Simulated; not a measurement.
# (YN)3(CdO)1 [001] superlattice, started as rocksalt type: phonon inputs changed, part 2 of 2

Wanted: the effect of changed and faulty phonon settings on (YN)3(CdO)1 [001] superlattice, started as rocksalt type.

DFT LDA, scalar-relativistic, plane waves, PAW.

So far. Step 2 (Modes at Γ): Before it was imposed, the acoustic sum rule was missed by 2.4e-4 eV/Å² and the charge sum rule by 0.017 e. Small misses are needed for a sound result but don't prove that mesh and cutoff are converged. The lowest optical mode is real, 92.9 cm⁻¹.

The structure was built from a prototype and need not be the compound's stable phase.

**3. Test: no field response**

The change under test: no field response. Without Born charges the interpolation lacks the dipole term. Against the base run the input also has a 2×2×1 q mesh.

input.yaml

```yaml
crystal:
  lattice:
    - [2.4186842855, 2.4186842855, 0.0]
    - [-2.4186842855, 2.4186842855, 0.0]
    - [0.0, 0.0, 9.3104306461]
  atoms:
    - { symbol: Cd, position: [0.5, 0.5, 0.75] }
    - { symbol: "N", position: [0.5, 0.5, -0.0025317798] }
    - { symbol: "N", position: [0.0, 0.0, 0.25] }
    - { symbol: "N", position: [0.5, 0.5, 0.5025317798] }
    - { symbol: O, position: [0.0, 0.0, 0.75] }
    - { symbol: "Y", position: [0.0, 0.0, -0.0096352646] }
    - { symbol: "Y", position: [0.5, 0.5, 0.25] }
    - { symbol: "Y", position: [0.0, 0.0, 0.5096352646] }
kpoints:
  mp_grid: { grid: [12, 12, 4] }
hamiltonian:
  xc: lda
scf:
  occupations: { method: fixed }
output:
  eigenvalues: true
phonons:
  method: dfpt
  qmesh: [2, 2, 1]
  temperatures: { t_max: 1000, t_step: 50 }
  qpath:
    path:
      - [[0.0, 0.0, 0.0], [0.0, 0.5, 0.0], [0.5, 0.5, 0.0], [0.0, 0.0, 0.0], [0.0, 0.0, 0.5], [0.0, 0.5, 0.5], [0.5, 0.5, 0.5], [0.0, 0.0, 0.5]]
      - [[0.0, 0.5, 0.0], [0.0, 0.5, 0.5]]
      - [[0.5, 0.5, 0.0], [0.5, 0.5, 0.5]]
    npoints: 10
```

The run is started by

```sh
$ dft run input.yaml --threads 8 --pin off --max-ram 14336MiB --backend cpu --events-out ev --progress --plain --runs-dir out
```

Numbers of over 12 decimals in the logs are rounded to 6 here.

What it wrote:

```text
[...]
Crystal: 8 atoms, lattice volume = 108.933 Å³
Basis set: ecut = 420 eV, 2147 PW (Γ), exchange–correlation on 48×48×128 points (8 copies of the dense FFT grid, shifted against one another)
Bands: 45, of which v1, the nominal top of the filled ones, is band 37 counted from 1 (36 counted from 0)
Symmetry: 16 space group operations
k-points: 84 of 576
[...]
SCF iter   1: F=—  HF=-21042.957859 eV  |F-HF|=—  |Δ(HF+E_count)|=         —  Δρ=1.30e-2  dr2=1.97e-1  ethr=1.77e-3  ⟨swp⟩=4.4  Hψ=11814  notcnv=0  defer=476
[...]
SCF iter  11: F=-21042.911518 eV  HF=-21042.911518 eV  |F-HF|=0.00e0  |Δ(HF+E_count)|=  1.82e-11  Δρ=7.04e-8  dr2=4.52e-12  ethr=1.00e-12  ⟨swp⟩=13.6  Hψ=19319  notcnv=0
SCF 1 converged in 11 iterations: F = -21042.911518 eV  dr2 = 4.52e-12
[...]
NSCF: frozen V_eff on 84 k-points
[...]
DFPT response loops at q = (0, 0, 0) (fractional): preconditioner auto → Resta (q_TF=auto, 2.558 Å⁻¹)  ε∞=12.4 (no band partly filled); β = 1.00, the filter's whole step (`scf.mixing.beta` (0.50) is not read by the response loops at its default; to damp them type it under 1.00, their step now; it binds the ground state too); Broyden in place of MSR1
[...]
SCF converged after 11 iterations
Free energy (F): -21042.911518 eV
[...]
Internal energy: -21042.911518 eV  (E = F + TS)
E sigma→0 (E₀):  -21042.911518 eV
Fermi energy:    12.702202 eV
[...]
--- Band table (eV; the first three rows and the last of 84) ---
  k-point 0: bands = [... 33 lower, 12.2611, 12.2611, 12.6737, 12.6737, 13.1060, 13.8669, 14.2866, 15.2038, ... 4 higher]
  k-point 1: bands = [... 33 lower, 12.3148, 12.3148, 12.6878, 12.6878, 13.0985, 13.8795, 14.8603, 15.2009, ... 4 higher]
  k-point 2: bands = [... 33 lower, 12.3317, 12.3317, 12.7022, 12.7022, 13.0912, 13.8919, 15.1981, 15.3753, ... 4 higher]
  k-point 83: bands = [... 33 lower, 11.2491, 11.4942, 12.2125, 12.2125, 14.4389, 14.4389, 16.1517, 16.1517, ... 4 higher]
--- Phonons (Γ-DFPT): 12 representative perturbations + reference (Σ response iterations 41) ---
  ASR residual: 6.580e-5 → 0.000e0 eV/Å²; symmetrization residual: 4.971e-6 eV/Å²
[...]
--- Phonons (arbitrary-q DFPT): 3 irreducible q on the 2×2×1 mesh ---
  q = [0.0000, 0.0000, 0.0000] (star 1, of the zone-centre solve; hermiticity 5.62e-7, symmetrization 5.36e-13): -0.00 0.00 0.00 92.94 92.94 111.13 111.13 151.09 151.09 170.28 185.42 185.42 212.34 222.80 260.46 260.46 280.56 280.56 301.68 301.68 330.83 484.11 556.08 573.92
  q = [0.0000, -0.5000, 0.0000] (star 2, 12 solved perturbations in 2214 linear systems a pass and spin channel, the states on 222 of 576 k-point pairs; hermiticity 6.63e-7, symmetrization 1.48e-8): 92.72 114.85 123.92 125.37 126.44 141.03 158.00 163.54 197.95 220.88 258.14 295.27 296.73 299.97 378.45 380.38 382.78 387.14 436.76 440.19 464.11 532.45 564.31 578.24
[...]
sum rule: each row above includes the acoustic sum rule's correction from the zone centre's row sums; it moved no ω² by more than (1.13 cm⁻¹)²
  mesh force constants: q→R imaginary residual 8.86e-18; ASR residual 6.580e-5 → 0.000e0 eV/Å²; symmetrization residual 7.105e-15 eV/Å²
  interpolated dispersion: 93 rows × 24 modes
  density of states and harmonic sums: on the 18×18×7 q-mesh, interpolated from the force constants of a 2×2×1 supercell (no non-analytic term)
  largest difference from the sums on the solved wave vectors: F 1.19e-1 eV, S 1.84e-4 and C_V 6.45e-5 eV/K
  zero-point energy: 0.415403 eV/cell   skipped modes (ω ≤ 0): 3   left out of the sums: 5.51e-5 of the cell's modes: C_V's classical limit lies that fraction below 3 k_B per atom; for a crystal, a wire or a layer, F and S can be off by more, and a phonons.interpolated_qmesh denser along its periods is the remedy for the sampling
```

Run time: 6.5 min. Hardware: 8 threads of AMD EPYC 7R43, shared host; peak memory 2.8 GiB; 47 min of CPU time.

This step gave:

```
sum-rule residual before enforcement                          : 6.58e-5 eV/Å²
lowest mode on the q mesh (acoustic modes at Γ apart)         : 92.72 cm⁻¹
highest frequency at a solved wavevector (no LO-TO term at Γ) : 578.2 cm⁻¹
```

Frequencies (cm⁻¹) solved at each irreducible wavevector; negative means imaginary. Frequencies by wavevector, by row:

| q in reciprocal lattice units | star | mode 1 | mode 2 | mode 3 | mode 4 | mode 22 | mode 23 | mode 24 |
| --- | --- | --- | --- | --- | --- | --- | --- | --- |
| 0 0 0 | 1 | 0 | 0 | 0 | 92.9 | 484.1 | 556.1 | 573.9 |
| 0 -0.5 0 | 2 | 92.7 | 114.8 | 123.9 | 125.4 | 532.5 | 564.3 | 578.2 |
| -0.5 -0.5 0 | 1 | 109.4 | 109.4 | 129 | 148.6 | 433 | 471.5 | 513.5 |

Without the LO-TO term. Patterns of degenerate modes are one choice out of their space. Modes at Γ, with each element's share of the kinetic energy:

| mode | frequency (cm⁻¹) | symmetry | Cd % | N % | O % | Y % |
| --- | --- | --- | --- | --- | --- | --- |
| 1 | 0.0 | acoustic | 26 | 10 | 4 | 61 |
| 2 | 0.0 | acoustic | 26 | 10 | 4 | 61 |
| 3 | 0.0 | acoustic | 26 | 10 | 4 | 61 |
| 4 | 92.9 | Eu | 67 | 1 | 2 | 31 |
| 5 | 92.9 | Eu | 67 | 1 | 2 | 31 |
| 6 | 111.1 | Eg | 0 | 2 | 0 | 98 |
| 7 | 111.1 | Eg | 0 | 2 | 0 | 98 |
| 8 | 151.1 | Eu | 2 | 1 | 0 | 98 |
| 9 | 151.1 | Eu | 2 | 1 | 0 | 98 |
| 10 | 170.3 | A2u | 72 | 4 | 0 | 24 |
| 11 | 185.4 | Eu | 6 | 31 | 57 | 6 |
| 12 | 185.4 | Eu | 6 | 31 | 57 | 6 |
| 13 | 212.3 | A1g | 0 | 6 | 0 | 94 |
| 14 | 222.8 | A2u | 1 | 6 | 0 | 92 |
| 15 | 260.5 | Eu | 0 | 88 | 9 | 3 |
| 16 | 260.5 | Eu | 0 | 88 | 9 | 3 |
| 17 | 280.6 | Eg | 0 | 98 | 0 | 2 |
| 18 | 280.6 | Eg | 0 | 98 | 0 | 2 |
| 19 | 301.7 | Eu | 0 | 70 | 29 | 1 |
| 20 | 301.7 | Eu | 0 | 70 | 29 | 1 |
| 21 | 330.8 | A2u | 0 | 57 | 25 | 18 |
| 22 | 484.1 | A2u | 1 | 92 | 7 | 1 |
| 23 | 556.1 | A1g | 0 | 94 | 0 | 6 |
| 24 | 573.9 | A2u | 0 | 32 | 64 | 4 |

With no field response the modes at Γ move by less than 0.1 cm⁻¹.

**4. Summary of results**

| Quantity | Value |
| --- | --- |
| highest optical mode at the zone centre (no LO-TO term), base | 574 cm⁻¹ |
| lowest optical zone-centre mode, base | 92.9 cm⁻¹ |
| highest optical mode at the zone centre (no LO-TO term), no field response | 574 cm⁻¹ |
| lowest optical zone-centre mode, no field response | 92.9 cm⁻¹ |

In words: With no field response the modes at Γ move by less than 0.1 cm⁻¹. With the field response the log warns that the k mesh is coarse for the force constants too, so the frequencies may not be converged. In at least one run the field response is not settled by the k meshes in reach, so its dielectric tensor, Born charges and longitudinal modes are rough. The starting cell was built on a prototype and not taken from a measurement, so the phase need not exist. These are harmonic frequencies at zero temperature: anharmonic shifts, linewidths and thermal expansion are left out.

[Logs are printed without paths, hosts, clocks, repeated set-up lines and the standing remarks that a program may print on its own settings, such as how far it seeks lower states.]

[Hosts, paths, dates, database ids (printed as entryN), source tags and the programs' standing remarks are cut or masked in the printed files.]
